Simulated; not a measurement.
# AlAs (model cell, started as CsCl type): phonon inputs changed, part 2 of 2

Wanted: the effect of changed and faulty phonon settings on AlAs (model cell, started as CsCl type).

DFT PBE, scalar-relativistic, plane waves, PAW; PAW set soft_1.

So far, highest frequency on the path or at a solved wavevector (cm⁻¹): step 3 (the dispersion) 187.

The structure was built from a prototype and need not be the compound's stable phase.

## Step 5: Test: Fermi-Dirac smearing 0.025 eV

The change under test: Fermi-Dirac smearing 0.025 eV. Smearing changes how the states near the Fermi level or the gap screen a displacement. Against the base run the input also has a 2×2×2 q mesh.

This step: DFT PBE, scalar-relativistic, plane waves, PAW; PAW set soft_1.

File input.yaml:

```yaml
crystal:
  lattice:
    - [3.2886624373, 0.0, 0.0]
    - [0.0, 3.2886624373, 0.0]
    - [0.0, 0.0, 3.2886624373]
  atoms:
    - { symbol: Al, position: [0.0, 0.0, 0.0] }
    - { symbol: As, position: [0.5, 0.5, 0.5] }
kpoints:
  mp_grid: { grid: [12, 12, 12] }
hamiltonian:
  xc: pbe
  pseudopotentials: { kind: paw, paw: { folder: soft_1 } }
scf:
  occupations: { method: fermi_dirac, width: 0.025 }
output:
  eigenvalues: true
phonons:
  method: dfpt
  qmesh: [2, 2, 2]
  temperatures: { t_max: 1000, t_step: 50 }
  qpath:
    path:
      - [[0.0, 0.0, 0.0], [0.0, 0.5, 0.0], [0.5, 0.5, 0.0], [0.0, 0.0, 0.0], [0.5, 0.5, 0.5], [0.0, 0.5, 0.0]]
      - [[0.5, 0.5, 0.5], [0.5, 0.5, 0.0]]
    npoints: 10
```

On the command line:

```
dft run input.yaml --threads 4 --pin off --max-ram 10240MiB --backend cpu --events-out ev --progress --plain --runs-dir out
```

Numbers of over 12 decimals in the logs are rounded to 6 here.

The log of the run:

```text
[...]
Crystal: 2 atoms, lattice volume = 35.568 Å³
Basis set: ecut = 420 eV, 739 PW (Γ), exchange–correlation on 48×48×48 points (8 copies of the dense FFT grid, shifted against one another)
Bands: 13, of which v1, the nominal top of the filled ones, is band 9 counted from 1 (8 counted from 0)
Symmetry: 48 space group operations
k-points: 84 of 1728
[...]
SCF iter   1: F=—  HF=-5393.397598 eV  |F-HF|=—  |Δ(HF+E_count)|=         —  Δρ=1.85e-2  dr2=1.13e-1  ethr=3.10e-3  ⟨swp⟩=5.3  Hψ=12913  notcnv=0
[...]
SCF iter   9: F=-5393.367628 eV  HF=-5393.367628 eV  |F-HF|=0.00e0  |Δ(HF+E_count)|=  9.09e-12  Δρ=3.26e-8  dr2=1.54e-13  ethr=1.00e-12  ⟨swp⟩=9.1  Hψ=6631  notcnv=0
SCF 1 converged in 9 iterations: F = -5393.367628 eV  dr2 = 1.54e-13
[...]
SCF iter   3: F=-5393.367628 eV  HF=-5393.367628 eV  |F-HF|=3.64e-12  |Δ(HF+E_count)|=  9.09e-12  Δρ=1.10e-7  dr2=5.99e-12  ethr=1.00e-12  ⟨swp⟩=1.9  Hψ=2972  notcnv=0
SCF 2 converged in 3 iterations: F = -5393.367628 eV  dr2 = 5.99e-12
[...]
SCF converged after 9 iterations
Free energy (F): -5393.367628 eV
[...]
Internal energy: -5393.365129 eV  (E = F + TS)
E sigma→0 (E₀):  -5393.366379 eV
Entropy (-TS):   -0.002500 eV (-1.250 meV/atom)
Fermi energy:    10.070655 eV
[...]
--- Band table (eV; the first three rows and the last of 84) ---
  k-point 0: bands = [... 5 lower, -3.7833, 9.2894, 9.2894, 9.2894, 9.4616, 13.4018, 13.4018, 20.5071, ... 4 higher]
  k-point 1: bands = [... 5 lower, -3.7006, 7.8699, 9.3665, 9.3665, 10.3324, 13.4949, 14.1910, 19.9256, ... 4 higher]
  k-point 2: bands = [... 5 lower, -3.4567, 6.2069, 9.5927, 9.5927, 10.8791, 13.7739, 15.9630, 18.7070, ... 4 higher]
  k-point 83: bands = [... 5 lower, 1.2475, 6.6060, 6.6060, 6.6060, 9.3297, 9.3297, 9.3297, 9.9323, ... 4 higher]
[...]
ASR residual: 2.306e-5 → 0.000e0 eV/Å²; symmetrization residual: 2.667e-6 eV/Å²
  ASR residual per site (eV/Å²): 1.76e-6 2.31e-5
  Γ frequencies (cm⁻¹): 0.00 0.00 0.00 122.03 122.03 122.03
--- Phonons (arbitrary-q DFPT): 4 irreducible q on the 2×2×2 mesh ---
[...]
interpolated dispersion: 62 rows × 6 modes
[...]
```

The job ended after 21 s (4 threads of Intel Xeon Platinum 8488C (Sapphire Rapids), shared host; peak memory 0.81 GiB; 78 s of CPU time).

This step gave:

```yaml
sum_rule_residual_before_enforcement: 2.31e-5 eV/Å²
lowest_frequency_on_the_path: -164.0 cm⁻¹
highest_frequency_on_the_path_or_at_a_solved_wavevector: 189 cm⁻¹
highest_optical_mode_at_the_zone_centre_no_lo_to_term: 122.0 cm⁻¹
lowest_optical_zone_centre_mode: 122.0 cm⁻¹
lowest_mode_on_the_q_mesh_acoustic_modes_at_gamma_apart: -164.0 cm⁻¹
```

Frequencies (cm⁻¹) solved at each irreducible wavevector; negative means imaginary. Frequencies by wavevector, by row:

| q in reciprocal lattice units | star | mode 1 | mode 2 | mode 3 | mode 4 | mode 5 | mode 6 |
| --- | --- | --- | --- | --- | --- | --- | --- |
| 0 0 0 | 1 | 0 | 0 | 0 | 122 | 122 | 122 |
| 0 0 -0.5 | 3 | -66.8 | -66.8 | 91.1 | 117.6 | 117.6 | 139.9 |
| 0 -0.5 -0.5 | 3 | -164 | 12.4 | 63.4 | 63.4 | 156.9 | 156.9 |
| -0.5 -0.5 -0.5 | 1 | 131.2 | 131.2 | 131.2 | 189 | 189 | 189 |

Patterns of degenerate modes are one choice out of their space. Modes at Γ, with each element's share of the kinetic energy:

| mode | frequency (cm⁻¹) | symmetry | Al % | As % |
| --- | --- | --- | --- | --- |
| 1 | 0.0 | acoustic | 26 | 74 |
| 2 | 0.0 | acoustic | 26 | 74 |
| 3 | 0.0 | acoustic | 26 | 74 |
| 4 | 122.0 | T1u | 74 | 26 |
| 5 | 122.0 | T1u | 74 | 26 |
| 6 | 122.0 | T1u | 74 | 26 |

With Fermi-Dirac smearing 0.025 eV the modes at Γ move by up to 1.0 cm⁻¹.

## Step 6: Test: listed wavevectors

The change under test: listed wavevectors. Wavevectors can be solved one by one, with no interpolation.

input.yaml, the sections that differ from step 5:

```yaml
scf:
  occupations: { method: methfessel_paxton, width: 0.2 }
phonons:
  method: dfpt
  qpoints: [[0.5, 0, 0], [0.5, 0.5, 0], [0.25, 0, 0]]
# crystal, kpoints, hamiltonian, output: as in step 5
```

The log of the run:

```text
[...]
Crystal: 2 atoms, lattice volume = 35.568 Å³
Basis set: ecut = 420 eV, 739 PW (Γ), exchange–correlation on 48×48×48 points (8 copies of the dense FFT grid, shifted against one another)
Bands: 13, of which v1, the nominal top of the filled ones, is band 9 counted from 1 (8 counted from 0)
Symmetry: 48 space group operations
k-points: 84 of 1728
[...]
SCF iter   1: F=—  HF=-5393.396591 eV  |F-HF|=—  |Δ(HF+E_count)|=         —  Δρ=1.84e-2  dr2=1.13e-1  ethr=3.10e-3  ⟨swp⟩=5.1  Hψ=12709  notcnv=0  defer=1
[...]
SCF iter   8: F=-5393.366774 eV  HF=-5393.366774 eV  |F-HF|=9.09e-13  |Δ(HF+E_count)|=  5.23e-10  S|Δr|=    0.00e0  Δρ=1.75e-7  dr2=6.16e-12  ethr=1.00e-12  ⟨swp⟩=8.5  Hψ=8086  notcnv=0
SCF 1 converged in 8 iterations: F = -5393.366774 eV  dr2 = 6.16e-12
[...]
SCF converged after 8 iterations
[...]
Free energy (F): -5393.366774 eV
[...]
Internal energy: -5393.365349 eV  (E = F + TS)
E sigma→0 (E₀):  -5393.366418 eV
Entropy (-TS):   -0.001425 eV (-0.712 meV/atom)
Fermi energy:    10.069525 eV
[...]
--- Band table (eV; the first three rows and the last of 84) ---
  k-point 0: bands = [... 5 lower, -3.7836, 9.2892, 9.2892, 9.2892, 9.4619, 13.4018, 13.4018, 20.5074, ... 4 higher]
  k-point 1: bands = [... 5 lower, -3.7009, 7.8698, 9.3663, 9.3663, 10.3325, 13.4948, 14.1909, 19.9259, ... 4 higher]
  k-point 2: bands = [... 5 lower, -3.4570, 6.2069, 9.5925, 9.5925, 10.8792, 13.7738, 15.9629, 18.7072, ... 4 higher]
  k-point 83: bands = [... 5 lower, 1.2469, 6.6055, 6.6055, 6.6055, 9.3300, 9.3300, 9.3300, 9.9330, ... 4 higher]
[...]
ASR residual: 7.461e-5 → 0.000e0 eV/Å²; symmetrization residual: 2.512e-6 eV/Å²
  ASR residual per site (eV/Å²): 1.34e-5 7.46e-5
  Γ frequencies (cm⁻¹): 0.00 0.00 0.00 121.07 121.07 121.07
[...]
--- Phonons (arbitrary-q DFPT): 3 explicit q-points ---
  q = [0.5, 0, 0] (4 solved perturbations in 1078 linear systems a pass and spin channel, the states on 343 of 1728 k-point pairs; hermiticity 1.98e-13, symmetrization 3.78e-12): -66.40 -66.40 101.96 118.13 118.13 159.42
[...]
```

Elapsed: 30 s, on 4 threads; peak memory 1 GiB; 1.9 min of CPU time.

This step gave:

```yaml
sum_rule_residual_before_enforcement: 7.46e-5 eV/Å²
highest_optical_mode_at_the_zone_centre_no_lo_to_term: 121.1 cm⁻¹
lowest_optical_zone_centre_mode: 121.1 cm⁻¹
```

Frequencies (cm⁻¹) solved at each listed wavevector; negative means imaginary. Points related by symmetry give equal rows. Frequencies by wavevector, by row:

| q in reciprocal lattice units | mode 1 | mode 2 | mode 3 | mode 4 | mode 5 | mode 6 |
| --- | --- | --- | --- | --- | --- | --- |
| 0.5 0 0 | -66.4 | -66.4 | 102 | 118.1 | 118.1 | 159.4 |
| 0.5 0.5 0 | -159.4 | 38.6 | 64.6 | 64.6 | 158.7 | 158.7 |
| 0.25 0 0 | -24.7 | -24.7 | 79.1 | 110.3 | 110.3 | 132 |

Patterns of degenerate modes are one choice out of their space. The modes at Γ (shares of kinetic energy by element, %):

| mode | frequency (cm⁻¹) | symmetry | Al % | As % |
| --- | --- | --- | --- | --- |
| 1 | 0.0 | acoustic | 26 | 74 |
| 2 | 0.0 | acoustic | 26 | 74 |
| 3 | 0.0 | acoustic | 26 | 74 |
| 4 | 121.1 | T1u | 74 | 26 |
| 5 | 121.1 | T1u | 74 | 26 |
| 6 | 121.1 | T1u | 74 | 26 |

Solved one by one, the lowest modes are -66.4 cm⁻¹ at q = (0.5, 0, 0), -159.4 cm⁻¹ at q = (0.5, 0.5, 0) and -24.7 cm⁻¹ at q = (0.25, 0, 0).

## Step 7: Summary of results

| Quantity | Value |
| --- | --- |
| highest optical mode at the zone centre (no LO-TO term), base | 121 cm⁻¹ |
| lowest optical zone-centre mode, base | 121 cm⁻¹ |
| highest optical mode at the zone centre (no LO-TO term), Fermi-Dirac smearing 0.025 eV | 122 cm⁻¹ |
| lowest optical zone-centre mode, Fermi-Dirac smearing 0.025 eV | 122 cm⁻¹ |
| highest optical mode at the zone centre (no LO-TO term), listed wavevectors | 121 cm⁻¹ |
| lowest optical zone-centre mode, listed wavevectors | 121 cm⁻¹ |

**Reading.** With a supercell key the run was refused at the start: a supercell asked of linear response. With Fermi-Dirac smearing 0.025 eV the modes at Γ move by up to 1.0 cm⁻¹. Solved one by one, the lowest modes are -66.4 cm⁻¹ at q = (0.5, 0, 0), -159.4 cm⁻¹ at q = (0.5, 0.5, 0) and -24.7 cm⁻¹ at q = (0.25, 0, 0). The base run itself has imaginary modes: it ran to its end, but the structure is not a minimum. With no gap, or one that is small against the smearing, the frequencies hang on the k mesh and the smearing, most of all near Kohn anomalies. The starting cell was built on a prototype and not taken from a measurement, so the phase need not exist. These are harmonic frequencies at zero temperature: anharmonic shifts, linewidths and thermal expansion are left out.

[Logs are printed without paths, hosts, clocks, repeated set-up lines and the standing remarks that a program may print on its own settings, such as how far it seeks lower states.]

[Hosts, paths, dates, database ids (printed as entryN), source tags and the programs' standing remarks are cut or masked in the printed files.]
